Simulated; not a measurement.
# Electron–phonon scattering in Au-Al-Al-Au stack of (111) layers

Wanted: the electron–phonon coupling λ, α²F(ω) and the phonon-limited resistivity of Au-Al-Al-Au stack of (111) layers, on meshes from cheap to dear.

Program: an electronic-structure code. Level of theory: DFT PBEsol, scalar-relativistic, plane waves, PAW; PAW set soft_1. Results are calculated unless marked as measured.

**1. Starting point**

The cell holds 4 atoms: 2 Au and 2 Al. Cell: a = 2.864 Å, b = 2.864 Å, c = 18.015 Å, α = 90.0°, β = 90.0°, γ = 120.0°. Vacuum lies along c.

**2. Quick single point**

A single point on a coarse mesh shows the starting pressure, whether the crystal is a metal and what a step costs.

input.yaml

```yaml
crystal:
  lattice:
    - [2.86378, 0.0, 0.0]
    - [-1.43189, 2.48011, 0.0]
    - [0.0, 0.0, 18.01481]
  atoms:
    - { symbol: Au, position: [0.0, 0.0, 0.30530443] }
    - { symbol: Al, position: [0.33333333, 0.66666667, 0.43510148] }
    - { symbol: Al, position: [0.66666667, 0.33333333, 0.56489852] }
    - { symbol: Au, position: [0.0, 0.0, 0.69469557] }
  periodic: [true, true, false]
kpoints:
  mp_grid: { grid: [9, 9, 1] }
hamiltonian:
  xc: pbesol
  pseudopotentials: { kind: paw, paw: { folder: soft_1 }, xc_functional: pbe }
scf:
  occupations: { method: gaussian, width: 0.1 }
output:
  forces: true
  stress: true
  eigenvalues: true
```

Launch:

```console
$ dft run input.yaml --threads 4 --pin off --max-ram 12288MiB --backend cpu --events-out ev --progress --plain --runs-dir out
```

Numbers of over 12 decimals in the logs are rounded to 6 here.

Log:

```text
[the first part of the log is left out]
--- Per-component energies (eV) ---
  E_band       = -1446.600786
  E_kinetic    = 1197.881226
  E_local      = -146422.299491  (includes V_loc(G=0)·N_el)
  E_nonlocal   = 221.560639
  E_hartree    = 72468.797157
  E_xc         = -501.135122
  E_vxc        = -578.253670  (∫ρ·V_xc dr)
  E_paw        = -20093.609505  (= ΣΔE_a)
  E_vpaw       = -803.084908  (= ΣTr[D̂ρ^β])
  E_aug_tail   = 0.003277  (compensation charges beyond the density's cutoff)
  E_ewald      = 66061.598112
  E_core_change = 0.657332  (= ΣΔE_core)
  E_smearing   = -0.011554  (= −TS)
  E_closure    = 0.000000  (closes the sum)
  Σ components = -27066.557929   (vs F -27066.557929, Δ=0.00e0)
--- Forces (eV/Å), atoms counted from 1 ---
  atom   1  Au     0.00000000     0.00000000     0.57596401
  atom   2  Al    -0.00000000    -0.00000000    -0.75498256
  atom   3  Al     0.00000000     0.00000000     0.75498256
  atom   4  Au    -0.00000000    -0.00000000    -0.57596401
  max |Σ_I F_I| component: 2.31e-17 eV/Å
--- 2D stress c σ (N/m, compression-positive) ---
       -6.251811       0.000000       0.000000
        0.000000      -6.251811       0.000000
        0.000000       0.000000       0.000000
  P = ½ c Tr σ = -6.2518 N/m
--- Band table (eV; the first three rows and the last of 12) ---
  k-point 0: bands = ["-110.6786", "-110.6786", "-61.9718", "-61.9718", "-61.8998", "-61.8998", "-61.8998", "-61.8998", "-15.6889", "-14.2206", "-12.8834", "-11.7556", "-10.0169", "-9.4589", "-9.4589", "-9.4589", "-9.4589", "-7.9669", "-7.9186", "-7.9186", "-7.9185", "-7.9185", "-6.3751", "-3.7201", "-0.4990 (-0.5027°)", "-0.0763", "0.5209"]
  k-point 1: bands = ["-110.6775", "-110.6775", "-61.9693", "-61.9693", "-61.9214", "-61.9214", "-61.9053", "-61.9053", "-15.3918", "-13.8890", "-12.4927", "-11.4676", "-9.9001", "-9.6111", "-9.6072", "-9.2080", "-9.2080", "-8.4370", "-8.4084", "-7.9786", "-7.9784", "-7.6181", "-5.7609", "-3.1895", "-0.2356 (-0.2387°)", "0.2312", "0.8138"]
  k-point 2: bands = ["-110.6749", "-110.6749", "-61.9760", "-61.9760", "-61.9628", "-61.9628", "-61.9191", "-61.9191", "-14.5215", "-12.9999", "-11.5609", "-10.8959", "-9.8750", "-9.6692", "-9.5157", "-9.0675", "-9.0243", "-8.5245", "-8.5245", "-8.1240", "-8.1236", "-7.1008", "-4.6202", "-2.0543", "-1.1099", "0.5228", "1.1444"]
  k-point 11: bands = ["-110.6685", "-110.6685", "-62.0295", "-62.0295", "-62.0291", "-62.0291", "-61.9475", "-61.9475", "-10.2565", "-10.2565", "-9.9871", "-9.9871", "-9.3814", "-9.3814", "-9.3677", "-9.3677", "-9.2884", "-9.0584", "-7.2282", "-7.2282", "-6.8741", "-4.9532", "-3.7000", "-3.7000", "-2.4093", "-1.1938", "-1.1938"]
  ° read free of the cell's end (the report's vacuum.weakly_bound_levels)
```

The job ended after 3.6 s (4 threads of Arm Neoverse V1, shared host; peak memory 0.58 GiB; 9.6 s of CPU time).

This step gave:

```
metallic on mesh  : yes
gap on the k-mesh : 0 eV
```

**3. Rough relaxation**

Large forces or a large pressure at the start call for a first relaxation with loose thresholds.

Edit input.yaml of step 2 so:

```diff
@@ -22 +22,6 @@
   eigenvalues: true
+relax:
+  adjacent_minimum: "off"
+  f_tol: 0.05
+  max_steps: 80
+  cell: { stress_2d_tol: 0.02 }
```

Log:

```text
Warning: crystal.periodic: the lattice vector that does not repeat stood 0.000° off the slab's normal, 18.015 Å along it as the deck builds it. The run solves the slab on a vector along the normal, 37.830 Å long, with every atom where it was (on the deck's vector they left 11.00 Å outside them, and the widest stretch free of ions among them is 2.34 Å). A fractional position that the run reports is one of the run's ce [...]
[...]
crystal.periodic: the lattice vector that does not repeat stood 0.000° off the slab's normal, 18.015 Å along it as the deck builds it. The run solves the slab on a vector along the normal, 37.830 Å long, with every atom where it was (on the deck's vector they left 11.00 Å outside them, and the widest stretch free of ions among them is 2.34 Å). A fractional position that the run reports is one of the run's cell, which [...]
[...]
Crystal: 4 atoms, lattice volume = 268.684 Å³
Basis set: ecut = 420 eV, 5275 PW (Γ), exchange–correlation on 40×40×512 points (8 copies of the dense FFT grid, shifted against one another)
Bands: 27, of which v1, the nominal top of the filled ones, is band 22 counted from 1 (21 counted from 0)
Symmetry: 12 space group operations
[...]
k-points: 12 of 81
[...]
SCF iter   1: F=—  HF=-27068.646571 eV  |F-HF|=—  |Δ(HF+E_count)|=         —  Δρ=4.66e-2  dr2=2.47e1  ethr=3.10e-3  ⟨swp⟩=15.0  Hψ=2777  notcnv=0
[...]
SCF iter  13: F=-27066.557929 eV  HF=-27066.557929 eV  |F-HF|=1.09e-11  |Δ(HF+E_count)|=   1.67e-9  Δρ=4.10e-8  dr2=1.09e-11  ethr=1.00e-12  ⟨swp⟩=2.9  Hψ=962  notcnv=0
SCF 1 converged in 13 iterations: F = -27066.557929 eV  dr2 = 1.09e-11
[...]
relax step   1: F+E_penalty+E_count = -27066.55792874 eV  Δ(F+E_penalty+E_count) = +0.000e0 eV  max|allowed force component| = 7.550e-1 eV/Å  Δτ_max = 0.0000 Å  P = -6.252 N/m  Ω = 268.684 Å³  fix = [c, alpha, beta]  reactions: c -0.000 N/m  (13 SCF iters, dr2 threshold 1.00e-7 eV, accepted)
Crystal: 4 atoms, lattice volume = 255.107 Å³
Basis set: ecut = 420 eV, 5035 PW (Γ), exchange–correlation on 40×40×512 points (8 copies of the dense FFT grid, shifted against one another)
[...]
iter 1 solved again at ethr=2.00e-3 eV; its pass at ethr=3.10e-3 eV (dr2=8.79e-1 eV) is discarded
[...]
SCF iter  10: F=-27066.576492 eV  HF=-27066.576492 eV  |F-HF|=1.67e-9  |Δ(HF+E_count)|=   8.87e-9  Δρ=3.24e-7  dr2=1.80e-10  ethr=8.21e-12  ⟨swp⟩=3.7  Hψ=1208  notcnv=0
SCF 2 converged in 10 iterations: F = -27066.576492 eV  dr2 = 1.80e-10
relax step   2: F+E_penalty+E_count = -27066.57649220 eV  Δ(F+E_penalty+E_count) = -1.856e-2 eV  max|allowed force component| = 9.381e-1 eV/Å  Δτ_max = 0.1944 Å  P = +8.919 N/m  Ω = 255.107 Å³  energy of the carried Pulay correction = +8.423e-4 eV  fix = [c, alpha, beta]  reactions: c +0.000 N/m  (10 SCF iters, dr2 threshold 4.00e-7 eV, accepted)
Crystal: 4 atoms, lattice volume = 263.187 Å³
Basis set: ecut = 420 eV, 5203 PW (Γ), exchange–correlation on 40×40×512 points (8 copies of the dense FFT grid, shifted against one another)
[...]
SCF iter   9: F=-27066.695782 eV  HF=-27066.695782 eV  |F-HF|=5.32e-9  |Δ(HF+E_count)|=   1.43e-8  Δρ=3.98e-7  dr2=4.24e-10  ethr=8.71e-11  ⟨swp⟩=4.9  Hψ=1416  notcnv=0
SCF 3 converged in 9 iterations: F = -27066.695782 eV  dr2 = 4.24e-10
relax step   3: F+E_penalty+E_count = -27066.69578212 eV  Δ(F+E_penalty+E_count) = -1.193e-1 eV  max|allowed force component| = 1.695e-1 eV/Å  Δτ_max = 0.0888 Å  P = -0.646 N/m  Ω = 263.187 Å³  energy of the carried Pulay correction = +3.358e-4 eV  fix = [c, alpha, beta]  reactions: c -0.000 N/m  (9 SCF iters, dr2 threshold 4.00e-7 eV, accepted)
[...]
relax step   4: F+E_penalty+E_count = -27066.70338527 eV  Δ(F+E_penalty+E_count) = -7.603e-3 eV  max|allowed force component| = 5.460e-2 eV/Å  Δτ_max = 0.0377 Å  P = +0.237 N/m  Ω = 263.266 Å³  energy of the carried Pulay correction = +3.310e-4 eV  fix = [c, alpha, beta]  reactions: c +0.000 N/m  (8 SCF iters, dr2 threshold 4.00e-7 eV, accepted)
[...]
relax step   5: F+E_penalty+E_count = -27066.70457757 eV  Δ(F+E_penalty+E_count) = -1.192e-3 eV  max|allowed force component| = 6.192e-3 eV/Å  Δτ_max = 0.0191 Å  P = +0.208 N/m  Ω = 264.163 Å³  energy of the carried Pulay correction = +2.757e-4 eV  fix = [c, alpha, beta]  reactions: c +0.000 N/m  (7 SCF iters, dr2 threshold 1.86e-7 eV, accepted)
[...]
relax step   6: F+E_penalty+E_count = -27066.70466676 eV  Δ(F+E_penalty+E_count) = -8.919e-5 eV  max|allowed force component| = 7.351e-4 eV/Å  Δτ_max = 0.0052 Å  P = +0.012 N/m  Ω = 264.748 Å³  energy of the carried Pulay correction = +2.398e-4 eV  fix = [c, alpha, beta]  reactions: c +0.000 N/m  (7 SCF iters, dr2 threshold 3.73e-8 eV, accepted)
[...]
SCF iter   6: F=-27066.704437 eV  HF=-27066.704437 eV  |F-HF|=6.91e-11  |Δ(HF+E_count)|=  1.49e-10  Δρ=2.89e-8  dr2=1.90e-12  ethr=1.00e-12  ⟨swp⟩=14.9  Hψ=2850  notcnv=0
SCF 7 converged in 6 iterations: F = -27066.704437 eV  dr2 = 1.90e-12
relax step   7: F+E_penalty+E_count = -27066.70443673 eV  Δ(F+E_penalty+E_count) = +2.300e-4 eV  max|allowed force component| = 7.315e-4 eV/Å  Δτ_max = 0.0000 Å  P = +0.010 N/m  Ω = 264.748 Å³  fix = [c, alpha, beta]  reactions: c +0.000 N/m  stress off target by 1.03e-2 N/m on what of the cell is left free  SCF on the basis re-selected at this cell (its energy is not comparable with the rows above)  (6 SCF iters)
basis re-selected at this cell: Δ(F+E_penalty+E_count) = +2.300e-4 eV, ΔP = -0.002 N/m vs the last step (what re-selecting the basis moved, of the pressure what is left beyond the Pulay correction that the steps carried, after the strain that the cell walked since its last selection, with what the two solves' SCF thresholds leave and, on support functions, any second-order correction that the steps lacked; it is no m [...]
SCF converged after 6 iterations
Free energy (F): -27066.704437 eV
[...]
Internal energy: -27066.695689 eV  (E = F + TS)
E sigma→0 (E₀):  -27066.700063 eV
Entropy (-TS):   -0.008748 eV (-2.187 meV/atom)
Fermi energy:    -4.774728 eV
[...]
--- Forces (eV/Å), atoms counted from 1 ---
  atom   1  Au    -0.00000000     0.00000000     0.00046016
  atom   2  Al    -0.00000000    -0.00000000     0.00073145
  atom   3  Al    -0.00000000     0.00000000    -0.00073145
  atom   4  Au    -0.00000000    -0.00000000    -0.00046016
  max |Σ_I F_I| component: 2.31e-17 eV/Å
--- 2D stress c σ (N/m, compression-positive) ---
        0.010346      -0.000000       0.000000
        0.000000       0.010346       0.000000
        0.000000       0.000000       0.000000
  P = ½ c Tr σ = 0.0103 N/m
--- Band table (eV; the first three rows and the last of 12) ---
  k-point 0: bands = [... 18 lower, -8.2281, -8.2278, -8.2278, -7.8906, -6.3406, -3.4275, -0.3481 (-0.3559°), -0.0891, ... 1 higher]
  k-point 1: bands = [... 18 lower, -8.7314, -8.2927, -8.2924, -7.4943, -5.6814, -2.9277, -0.0711 (-0.0778°), 0.2289, ... 1 higher]
  k-point 2: bands = [... 18 lower, -8.8151, -8.4431, -8.4425, -6.8527, -4.4406, -1.8356, -0.8109, 0.7241, ... 1 higher]
  k-point 11: bands = [... 18 lower, -6.9339, -6.9339, -6.6989, -5.0436, -3.4797, -3.4797, -2.4520, -1.1254, ... 1 higher]
  ° read free of the cell's end (the report's vacuum.weakly_bound_levels)
--- Relaxed structure (6 steps of the walk, 6 accepted, 1 SCFs on fresh bases) ---
  F+E_penalty+E_count = -27066.70443673 eV   max|allowed force component| = 7.315e-4 eV/Å   (the final SCF, on the basis selected at the relaxed cell)
  cell:  # Å, volume = 264.7478 Å³
    - [2.842726, 0.0, 0]
    - [-1.421363, 2.461873, 0]
    - [0, 0, 37.829615]
  atoms:
    - { symbol: Au, position: [4.329055694541905e-18, 0, 0.149817] }
    - { symbol: Al, position: [0.333333, 0.666667, 0.206707] }
    - { symbol: Al, position: [0.666667, 0.333333, 0.269502] }
    - { symbol: Au, position: [-4.329055694541905e-18, 0, 0.326393] }
```

The job ended after 17 s (4 threads; peak memory 0.59 GiB).

Relaxation path:

```tsv
step	energy less that of the first step (eV)	largest force component (eV/Å)	volume (Å³)
1	0.0000	0.7550	268.68
2	-0.0186	0.9381	255.11
3	-0.1379	0.1695	263.19
4	-0.1455	0.0546	263.27
5	-0.1466	0.0062	264.16
6	-0.1467	0.0007	264.75
7*	-0.1465	0.0007	264.75
```

Relaxation steps marked * repeat the geometry before them on a plane-wave basis chosen anew for their cell, so energy and pressure can jump there.

Forces are held to the 12 operations that the run works with; a distortion that breaks them can't arise in this run.

```tsv
cell as run	before	after	change
a (Å)	2.864	2.843	-0.7 %
b (Å)	2.864	2.843	-0.7 %
```

The atoms that moved most (Å, along periodic axes as changes of fractional coordinates times the final cell, across vacuum about the mean position):

```tsv
atom	dx	dy	dz	length
Au1	0.000	0.000	0.167	0.167
Au4	0.000	0.000	-0.167	0.167
Al2	0.000	0.000	-0.019	0.019
Al3	0.000	0.000	0.019	0.019
```

The relaxed structure:

```xyz
4
Lattice="2.8427 0.0000 0.0000 -1.4214 2.4619 0.0000 0.0000 0.0000 37.8296" Properties=species:S:1:pos:R:3
Au    0.0000    0.0000    5.6675
Al    0.0000    1.6412    7.8197
Al    1.4214    0.8206   10.1951
Au    0.0000    0.0000   12.3473
```

The relaxation ends with a largest force component of 7.3e-4 eV/Å.

**4. Relaxing cell and atoms**

Lattice constant and positions set the bands and the force constants, so the cell is relaxed first.

input.yaml, the sections that differ from step 3:

```yaml
crystal:
  lattice:
    - [2.8427256203, 0.0, 0.0]
    - [-1.4213628102, 2.4618726032, 0.0]
    - [0.0, 0.0, 37.8296148056]
  atoms:
    - { symbol: Au, position: [0.0, 0.0, 0.1498165151] }
    - { symbol: Al, position: [0.3333333333, 0.6666666667, 0.2067074451] }
    - { symbol: Al, position: [0.6666666667, 0.3333333333, 0.269501739] }
    - { symbol: Au, position: [0.0, 0.0, 0.326392669] }
  periodic: [true, true, false]
kpoints:
  mp_grid: { grid: [12, 12, 1] }
relax:
  adjacent_minimum: "off"
  f_tol: 0.005
  max_steps: 80
  cell: { stress_2d_tol: 0.02 }
# hamiltonian, scf, output: as in step 3
```

Log:

```text
[the first part of the log is left out]
  E_ewald      = 67915.545783
  E_core_change = 0.657332  (= ΣΔE_core)
  E_smearing   = -0.007079  (= −TS)
  E_closure    = 0.000000  (closes the sum)
  Σ components = -27066.612528   (vs F -27066.612528, Δ=0.00e0)
--- Forces (eV/Å), atoms counted from 1 ---
  atom   1  Au    -0.00000000     0.00000000    -0.00012440
  atom   2  Al     0.00000000     0.00000000    -0.00047741
  atom   3  Al    -0.00000000    -0.00000000     0.00047741
  atom   4  Au     0.00000000    -0.00000000     0.00012440
[...]
° read free of the cell's end (the report's vacuum.weakly_bound_levels)
--- Relaxed structure (7 steps of the walk, 6 accepted, 1 SCFs on fresh bases) ---
[...]
cell:  # Å, volume = 278.7474 Å³
    - [2.916917, 2.962088412804547e-11, 0]
    - [-1.458459, 2.526125, 0]
    - [0, 0, 37.8296148056]
  atoms:
    - { symbol: Au, position: [4.6725940153287475e-18, 0, 0.155294] }
    - { symbol: Al, position: [0.333333, 0.666667, 0.208917] }
    - { symbol: Al, position: [0.666667, 0.333333, 0.267292] }
    - { symbol: Au, position: [-4.672594015328748e-18, 0, 0.320915] }
[key lines of the parts left out:]
P = ½ c Tr σ = 0.0025 N/m
```

It took 29 s on 4 threads; peak memory 0.63 GiB; 1.9 min of CPU time.

Step by step:

```tsv
step	energy less that of the first step (eV)	largest force component (eV/Å)	volume (Å³)
1	0.0000	0.1267	264.75
2	-0.0153	0.1183	267.23
3	-0.0082	0.5058	274.70
4	-0.0337	0.1489	273.03
5	-0.0403	0.0639	280.15
6	-0.0412	0.0038	279.00
7	-0.0412	0.0005	278.75
8	-0.0421	0.0005	278.75
```

The log counts 1 steps on a newly chosen plane-wave basis, not all of them marked here; energy and pressure can jump at such steps. Relaxation step 3 was tried and not accepted.

```tsv
cell as run	before	after	change
a (Å)	2.843	2.917	+2.6 %
b (Å)	2.843	2.917	+2.6 %
```

The atoms that moved most (Å, along periodic axes as changes of fractional coordinates times the final cell, across vacuum about the mean position):

```tsv
atom	dx	dy	dz	length
Au4	0.000	0.000	-0.207	0.207
Au1	0.000	0.000	0.207	0.207
Al2	0.000	0.000	0.084	0.084
Al3	0.000	0.000	-0.084	0.084
```

Final coordinates:

```xyz
4
Lattice="2.9169 0.0000 0.0000 -1.4585 2.5261 0.0000 0.0000 0.0000 37.8296" Properties=species:S:1:pos:R:3
Au    0.0000    0.0000    5.8747
Al    0.0000    1.6841    7.9033
Al    1.4585    0.8420   10.1115
Au    0.0000    0.0000   12.1401
```

The relaxation ends with a largest force component of 4.8e-4 eV/Å.

**5. Relaxing tightly for phonons**

Residual forces and stress shift phonon frequencies, so the cell is relaxed again, with tight thresholds and the mesh and smearing of this input.

input.yaml, the sections that differ from step 4:

```yaml
crystal:
  lattice:
    - [2.9169174625, 0.0, 0.0]
    - [-1.4584587313, 2.5261246232, 0.0]
    - [0.0, 0.0, 37.8296148056]
  atoms:
    - { symbol: Au, position: [0.0, 0.0, 0.1552943819] }
    - { symbol: Al, position: [0.3333333333, 0.6666666667, 0.2089174739] }
    - { symbol: Al, position: [0.6666666667, 0.3333333333, 0.2672917102] }
    - { symbol: Au, position: [0.0, 0.0, 0.3209148022] }
  periodic: [true, true, false]
scf:
  occupations: { method: methfessel_paxton, width: 0.2 }
relax:
  adjacent_minimum: "off"
  f_tol: 0.001
  max_steps: 60
  cell: { stress_2d_tol: 0.002 }
# kpoints, hamiltonian, output: as in step 4
```

Log:

```text
[the first part of the log is left out]
  E_ewald      = 67854.791631
  E_core_change = 0.657332  (= ΣΔE_core)
  E_smearing   = 0.004359  (= −TS)
  E_closure    = -0.000000  (closes the sum)
  Σ components = -27066.607375   (vs F -27066.607375, Δ=0.00e0)
--- Forces (eV/Å), atoms counted from 1 ---
  atom   1  Au     0.00000000     0.00000000     0.00001159
  atom   2  Al     0.00000000    -0.00000000     0.00001581
  atom   3  Al    -0.00000000     0.00000000    -0.00001581
  atom   4  Au    -0.00000000    -0.00000000    -0.00001159
[...]
--- Band table (eV; the first three rows and the last of 19) ---
[...]
° read free of the cell's end (the report's vacuum.weakly_bound_levels)
--- Relaxed structure (5 steps of the walk, 5 accepted, 1 SCFs on fresh bases) ---
[...]
cell:  # Å, volume = 279.0864 Å³
    - [2.918691, 2.88850873425243e-11, 0]
    - [-1.459345, 2.527660, 0]
    - [0, 0, 37.8296148056]
  atoms:
    - { symbol: Au, position: [0, 0, 0.155355] }
    - { symbol: Al, position: [0.333333, 0.666667, 0.208872] }
    - { symbol: Al, position: [0.666667, 0.333333, 0.267337] }
    - { symbol: Au, position: [0, 0, 0.320854] }
[key lines of the parts left out:]
P = ½ c Tr σ = -0.0001 N/m
```

Elapsed: 23 s, on 4 threads; peak memory 0.63 GiB; 89 s of CPU time.

Little changed from the start: no atom moved by 0.005 Å and no cell edge by 0.1 %.

(Continued in part 2 of 4.)

[Logs are printed without paths, hosts, clocks, repeated set-up lines and the standing remarks that a program may print on its own settings, such as how far it seeks lower states.]

[Hosts, paths, dates, database ids (printed as entryN), source tags and the programs' standing remarks are cut or masked in the printed files.]
